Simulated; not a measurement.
## Doped leads and a thin layer: GaN/AlN

Aim: the conductance of GaN/AlN at 300 K as the leads are doped. The lead is GaN wurtzite(0001) and the layer set into it AlN wurtzite(0001), on a common net of side 3.22 Å (+0.0 % and +2.9 % against typed lattice constants near PBE's). Layer spacings come from each crystal relaxed along the normal on that net, and the joins take bond lengths estimated from both crystals. The first steps treat the bulk crystals alone.

Method: PBE DFT, plane waves, PAW files, in the first sound run; inputs show where later runs differ.

This is a report of a sequence of runs, with most program output left out.

## 1. The structure

It takes space group P6_3mc (No. 186, hexagonal). The conventional cell has a = 3.220 Å, b = 3.220 Å, c = 5.240 Å, α = 90.00°, β = 90.00°, γ = 120.00°. Nearest to Ga lie 4 N at 1.97 to 1.98 Å. N has 4 Ga at 1.97 to 1.98 Å nearest. Farther neighbours and most contacts between anions are not listed.

## 2. Relaxing along the normal, strain 0, crystal GaN wurtzite(0001)

The crystal is held to the common net and relaxed along the normal.

The input, input.yaml:

```yaml
crystal:
  lattice:
    - [3.22, 0.0, 0.0]
    - [-1.61, 2.7886018002, 0.0]
    - [0.0, 0.0, 5.24]
  atoms:
    - { symbol: Ga, position: [0.3333333333, 0.6666666667, 0.0] }
    - { symbol: "N", position: [0.3333333333, 0.6666666667, 0.377] }
    - { symbol: Ga, position: [0.6666666667, 0.3333333333, 0.5] }
    - { symbol: "N", position: [0.6666666667, 0.3333333333, 0.877] }
kpoints:
  mp_grid: { grid: [8, 8, 4] }
scf:
  occupations: { method: fixed }
  max_iter: 120
hamiltonian:
  xc: pbe
output: {}
relax:
  f_tol: 0.01
  max_steps: 40
  cell: { fix: [a, b, angles] }
```

Run with:

```
$ dft run input.yaml --threads 4 --pin off --max-ram 16384MiB --backend cpu --events-out ev --progress --plain --runs-dir out
```

Wall time 5.1 s (4 threads of Arm Neoverse V1, shared host); peak memory 0.43 GiB; 8.2 s of CPU time.

Little changed from the start: no atom moved by 0.005 Å and no cell edge by 0.1 %.

Numbers from this step:

| Item | Value |
| --- | --- |
| free energy | -8335.8368 eV |
| Fermi energy | 9.250 eV |
| pressure | -0.1228 GPa |

## 3. Band edges, strain 0, crystal GaN wurtzite(0001)

The band edges of this cell are searched, off the mesh as well.

The input, input.yaml:

```yaml
crystal:
  lattice:
    - [3.22, 0.0, 0.0]
    - [-1.61, 2.7886018002, 0.0]
    - [0.0, 0.0, 5.2413860988]
  atoms:
    - { symbol: Ga, position: [0.3333333333, 0.6666666667, 3.99731e-05] }
    - { symbol: "N", position: [0.3333333333, 0.6666666667, 0.3769600269] }
    - { symbol: Ga, position: [0.6666666667, 0.3333333333, 0.5000399731] }
    - { symbol: "N", position: [0.6666666667, 0.3333333333, 0.8769600269] }
kpoints:
  mp_grid: { grid: [12, 12, 6] }
  band_path: { path: [VBM, CBM], npoints: 24 }
scf:
  occupations: { method: fixed }
  max_iter: 120
hamiltonian:
  xc: pbe
output:
  eigenvalues: true
checkpoint:
  write: GaN.run
  compress: false
  write_wavefunctions: false
```

The job ended after 3.6 s (4 threads; peak memory 0.45 GiB; 13 s of CPU time).

This step gave:

| Item | Value |
| --- | --- |
| free energy | -8335.8375 eV |
| Fermi energy | 9.249 eV |
| gap on the k-mesh | 1.709 eV |
| gap on path | 1.709 eV, by band count; negative where bands overlap |
| edge places on path | 0, 0 1/A along the path |

Levels at VBM (eV): -6.85, -1.00, -1.00, -0.03, 0.00, 0.00, 1.71, 4.06.

The searched edges give 1.71 eV, as on the mesh.

## 4. Relaxing along the normal, strain 0.0288, crystal AlN wurtzite(0001)

System of this step: AlN. It takes space group P6_3mc (No. 186, hexagonal). The conventional cell has a = 3.220 Å, b = 3.220 Å, c = 4.919 Å, α = 90.00°, β = 90.00°, γ = 120.00°. Nearest to Al lie 4 N at 1.88 to 1.95 Å. Nearest to N lie 4 Al at 1.88 to 1.95 Å. Farther neighbours and most contacts between anions are not listed.

The input, input.yaml:

```yaml
crystal:
  lattice:
    - [3.22, 0.0, 0.0]
    - [-1.61, 2.7886018002, 0.0]
    - [0.0, 0.0, 4.9189584665]
  atoms:
    - { symbol: Al, position: [0.3333333333, 0.6666666667, 0.0] }
    - { symbol: "N", position: [0.3333333333, 0.6666666667, 0.382] }
    - { symbol: Al, position: [0.6666666667, 0.3333333333, 0.5] }
    - { symbol: "N", position: [0.6666666667, 0.3333333333, 0.882] }
kpoints:
  mp_grid: { grid: [8, 8, 6] }
scf:
  occupations: { method: fixed }
  max_iter: 120
hamiltonian:
  xc: pbe
output: {}
relax:
  f_tol: 0.01
  max_steps: 40
  cell: { fix: [a, b, angles] }
```

The job ended after 3.7 s (4 threads; peak memory 0.39 GiB; 13 s of CPU time).

Step by step:

```
step  energy less that of the first step (eV)  largest force component (eV/Å)  pressure (GPa)  volume (Å³)
   1                                   0.0000                          0.4831           -6.47        44.17
   2                                  -0.0086                          0.3456           -6.96        44.25
   3                                  -0.0183                          0.0347           -7.48        44.27
   4                                  -0.0184                          0.0030           -7.53        44.28
  5*                                  -0.0187                          0.0029           -7.52        44.28
   6                                  -0.0187                          0.0001           -7.54        44.29
  7*                                  -0.0187                          0.0001           -7.54        44.29
```

Relaxation steps marked * repeat the geometry before them on a plane-wave basis chosen anew for their cell, so energy and pressure can jump there.

The run keeps the 12 symmetry operations that it works with, so distortions that break them were not tested.

```
conventional cell, symmetrised  before  after  change
                         a (Å)   3.220  3.220  +0.0 %
                         b (Å)   3.220  3.220  +0.0 %
                         c (Å)   4.919  4.932  +0.3 %
              volume (Å³/atom)   11.04  11.07  +0.3 %
```

The atoms that moved most (Å, as changes of fractional coordinates times the final cell):

```
atom     dx     dy      dz  length
  N2  0.000  0.000   0.018   0.018
 Al1  0.000  0.000  -0.018   0.018
 Al3  0.000  0.000  -0.018   0.018
  N4  0.000  0.000   0.018   0.018
```

Final coordinates:

```xyz
4
Lattice="3.2200 0.0000 0.0000 -1.6100 2.7886 0.0000 0.0000 0.0000 4.9320" Properties=species:S:1:pos:R:3 pbc="T T T"
Al    0.0000    1.8591   -0.0184
N     0.0000    1.8591    1.9024
Al    1.6100    0.9295    2.4476
N     1.6100    0.9295    4.3685
```

Numbers from this step:

- free energy: -1848.4173 eV
- Fermi energy: 6.784 eV
- pressure: -7.543 GPa

The relaxation ends with a largest force component of 5.6e-5 eV/Å.

## 5. Band edges, strain 0.0288, crystal AlN wurtzite(0001)

The band edges of the next crystal.

The input, input.yaml:

```yaml
crystal:
  lattice:
    - [3.22, 0.0, 0.0]
    - [-1.61, 2.7886018002, 0.0]
    - [0.0, 0.0, 4.9320034759]
  atoms:
    - { symbol: Al, position: [0.3333333333, 0.6666666667, -0.0037353949] }
    - { symbol: "N", position: [0.3333333333, 0.6666666667, 0.3857353949] }
    - { symbol: Al, position: [0.6666666667, 0.3333333333, 0.4962646051] }
    - { symbol: "N", position: [0.6666666667, 0.3333333333, 0.8857353949] }
kpoints:
  mp_grid: { grid: [12, 12, 6] }
  band_path: { path: [VBM, CBM], npoints: 24 }
scf:
  occupations: { method: fixed }
  max_iter: 120
hamiltonian:
  xc: pbe
output:
  eigenvalues: true
checkpoint:
  write: AlN.run
  compress: false
  write_wavefunctions: false
```

Run time: 2.2 s. Hardware: 4 threads; peak memory 0.4 GiB; 7.9 s of CPU time.

This step gave:

```yaml
free_energy: -1848.4176 eV
gap_on_the_k_mesh: 3.470 eV
gap_on_path: 3.470 eV, by band count; negative where bands overlap
```

Levels at VBM (eV): -5.81, -1.28, -1.28, -0.51, -0.51, 0.00, 3.47, 5.55.

The searched edges give 3.47 eV, as on the mesh.

## 6. Conductance between doped leads, carrier density 2e21 holes a cm³

This step: PBE DFT, plane waves, PAW files; ballistic transmission by layer matching, the first crystal as both leads.

System of this step: GaN (24) / AlN (8). The cell holds 32 atoms: 16 N, 12 Ga and 4 Al. Cell: a = 3.220 Å, b = 3.220 Å, c = 41.312 Å, α = 90.0°, β = 90.0°, γ = 120.0°. Regions: 0: GaN, 24 atoms (12 N and 12 Ga); 1: AlN, 8 atoms (4 N and 4 Al). The structure's axis is c. The cell carries charge +0.74191.

A background charge fills the lead's band edge, with occupations at 300 K and a denser mesh for the small Fermi surface.

The input, input.yaml:

```yaml
crystal:
  lattice:
    - [3.22, 0.0, 0.0]
    - [-1.61, 2.7886018002, 0.0]
    - [0.0, 0.0, 41.3123235446]
  atoms:
    - { symbol: "N", position: [0.3333333333, 0.6666666667, 0.0] }
    - { symbol: Ga, position: [0.6666666667, 0.3333333333, 0.0156154257] }
    - { symbol: "N", position: [0.6666666667, 0.3333333333, 0.0634361088] }
    - { symbol: Ga, position: [0.3333333333, 0.6666666667, 0.0790515345] }
    - { symbol: "N", position: [0.3333333333, 0.6666666667, 0.1268722175] }
    - { symbol: Ga, position: [0.6666666667, 0.3333333333, 0.1424876432] }
    - { symbol: "N", position: [0.6666666667, 0.3333333333, 0.1903083263] }
    - { symbol: Ga, position: [0.3333333333, 0.6666666667, 0.205923752] }
    - { symbol: "N", position: [0.3333333333, 0.6666666667, 0.253744435] }
    - { symbol: Ga, position: [0.6666666667, 0.3333333333, 0.2693598607] }
    - { symbol: "N", position: [0.6666666667, 0.3333333333, 0.3171805438] }
    - { symbol: Ga, position: [0.3333333333, 0.6666666667, 0.3327959695] }
    - { symbol: "N", position: [0.3333333333, 0.6666666667, 0.3806166525] }
    - { symbol: Ga, position: [0.6666666667, 0.3333333333, 0.3962320783] }
    - { symbol: "N", position: [0.6666666667, 0.3333333333, 0.4440527613] }
    - { symbol: Ga, position: [0.3333333333, 0.6666666667, 0.459668187] }
    - { symbol: "N", position: [0.3333333333, 0.6666666667, 0.5074888701] }
    - { symbol: Ga, position: [0.6666666667, 0.3333333333, 0.5231042958] }
    - { symbol: "N", position: [0.6666666667, 0.3333333333, 0.5709249788] }
    - { symbol: Ga, position: [0.3333333333, 0.6666666667, 0.5865404045] }
    - { symbol: "N", position: [0.3333333333, 0.6666666667, 0.6343610876] }
    - { symbol: Ga, position: [0.6666666667, 0.3333333333, 0.6499765133] }
    - { symbol: "N", position: [0.6666666667, 0.3333333333, 0.6977971963] }
    - { symbol: Ga, position: [0.3333333333, 0.6666666667, 0.713412622] }
    - { symbol: "N", position: [0.3333333333, 0.6666666667, 0.7606921561] }
    - { symbol: Al, position: [0.6666666667, 0.3333333333, 0.7738875032] }
    - { symbol: "N", position: [0.6666666667, 0.3333333333, 0.8203838299] }
    - { symbol: Al, position: [0.3333333333, 0.6666666667, 0.833579177] }
    - { symbol: "N", position: [0.3333333333, 0.6666666667, 0.8800755036] }
    - { symbol: Al, position: [0.6666666667, 0.3333333333, 0.8932708507] }
    - { symbol: "N", position: [0.6666666667, 0.3333333333, 0.9397671773] }
    - { symbol: Al, position: [0.3333333333, 0.6666666667, 0.9529625244] }
total_charge: 0.74191
kpoints:
  mp_grid: { grid: [18, 18, 3] }
scf:
  occupations: { method: fermi_dirac, width: 0.02585 }
  max_iter: 120
hamiltonian:
  xc: pbe
output:
  eigenvalues: true
  transmission: { leads: [[10, 14]], kmesh: [36, 36] }
  write_potential: true
  write_density: true
  volumetric_format: npy
```

It took 45 min on 4 threads; peak memory 14 GiB.

This step gave:

```
free energy                                         : -53718.1328 eV
Fermi energy                                        : 8.384 eV
transmission at the Fermi level (a spin, zone mean) : 0.04126
channels of the lower lead                          : 0.1412
potential step in the lower lead                    : 4.4 meV
ballistic conductance of the lower lead             : 1.26e14 S/m²
junction conductance                                : 3.53e13 S/m²
error estimates by source, in the log's order       : 0.2, 5.8, 6.8, 15.2, 3.3 %
resistance-area product beyond the leads            : 0.02039 Ω um²
```

One spin. The transmission, zone mean by energy, zero at the Fermi level of the second SCF:

```
energy (eV)  transmission, zone mean
     -0.259                    0.154
     -0.233                    0.145
     -0.207                    0.134
     -0.181                    0.116
     -0.155                    0.110
     -0.129                   0.0998
     -0.103                   0.0876
     -0.078                   0.0728
     -0.052                   0.0603
     -0.026                   0.0478
      0.000                   0.0413
      0.026                   0.0301
      0.052                   0.0215
      0.078                   0.0136
      0.103                  0.00688
      0.129                  0.00245
      0.155                   6.4e-4
      0.181                   9.9e-7
      0.207                        0
      0.233                        0
      0.259                        0
```

One spin. Open channels, zone mean against energy, zero at the Fermi level of the second SCF:

```
energy (eV)  open channels, zone mean
     -0.259                     0.345
     -0.233                     0.336
     -0.207                     0.312
     -0.181                     0.280
     -0.155                     0.271
     -0.129                     0.262
     -0.103                     0.234
     -0.078                     0.201
     -0.052                     0.188
     -0.026                     0.164
      0.000                     0.141
      0.026                     0.132
      0.052                    0.0995
      0.078                    0.0949
      0.103                    0.0764
      0.129                    0.0440
      0.155                    0.0208
      0.181                   0.00617
      0.207                         0
      0.233                         0
      0.259                         0
```

Transmission over k1 and k2. At 0.0000 eV from the Fermi level.

Values, 12 rows by 16 columns, each cell a mean:
```
0.000 0.000 0.000 0.000 0.000 0.000 0.000 0.000 0.000 0.000 0.000 0.000 0.000 0.000 0.000 0.000
0.000 0.000 0.000 0.000 0.000 0.000 0.000 0.000 0.000 0.000 0.000 0.000 0.000 0.000 0.000 0.000
0.000 0.000 0.000 0.000 0.000 0.000 0.000 0.000 0.000 0.000 0.000 0.000 0.000 0.000 0.000 0.000
0.000 0.000 0.000 0.000 0.000 0.000 0.000 0.000 0.000 0.000 0.000 0.000 0.000 0.000 0.000 0.000
0.000 0.000 0.000 0.000 0.000 0.087 0.591 0.596 0.401 0.072 0.000 0.000 0.000 0.000 0.000 0.000
0.000 0.000 0.000 0.000 0.000 0.087 0.573 0.659 0.709 0.571 0.093 0.000 0.000 0.000 0.000 0.000
0.000 0.000 0.000 0.000 0.000 0.000 0.227 0.583 0.654 0.574 0.422 0.000 0.000 0.000 0.000 0.000
0.000 0.000 0.000 0.000 0.000 0.000 0.000 0.078 0.336 0.436 0.171 0.000 0.000 0.000 0.000 0.000
0.000 0.000 0.000 0.000 0.000 0.000 0.000 0.000 0.000 0.000 0.000 0.000 0.000 0.000 0.000 0.000
0.000 0.000 0.000 0.000 0.000 0.000 0.000 0.000 0.000 0.000 0.000 0.000 0.000 0.000 0.000 0.000
0.000 0.000 0.000 0.000 0.000 0.000 0.000 0.000 0.000 0.000 0.000 0.000 0.000 0.000 0.000 0.000
0.000 0.000 0.000 0.000 0.000 0.000 0.000 0.000 0.000 0.000 0.000 0.000 0.000 0.000 0.000 0.000
```
Columns: k1 (b1) from -0.5 to 0.472; rows upwards: k2 (b2) from -0.5 to 0.472.

Open channels of the lower lead over k1 and k2. At 0.0000 eV from the Fermi level.

Ten even steps from '_' (0.00) to '@' (3.00), each cell a mean:
```
________________________________________________________________________
________________________________________________________________________
________________________________________________________________________
________________________________________________________________________
________________________________________________________________________
________________________________________________________________________
________________________________________________________________________
__________________________::========::__________________________________
__________________________**************::______________________________
__________________________********####****++..__________________________
__________________________==******@@@@%%******::________________________
____________________________==******%%%%********________________________
______________________________..++**************________________________
__________________________________::==********==________________________
________________________________________________________________________
________________________________________________________________________
________________________________________________________________________
________________________________________________________________________
________________________________________________________________________
________________________________________________________________________
________________________________________________________________________
________________________________________________________________________
```
Columns: k1 (b1) from -0.5 to 0.472; rows upwards: k2 (b2) from -0.5 to 0.472.

G = 3.5e13 S/m² (1/G = 0.0283 Ω µm²). The largest error estimate is 15 %, from the leads' potential steps. In the worse lead the potential repeats within 4.4 meV, which the program lets pass, though it still puts 15 % of error on the junction's conductance through them.

(Part 1 of 2 ends here.)

[Logs are printed without paths, hosts, clocks, repeated set-up lines and the standing remarks that a program may print on its own settings, such as how far it seeks lower states.]

[Hosts, paths, dates, database ids (printed as entryN), source tags and the programs' standing remarks are cut or masked in the printed files.]
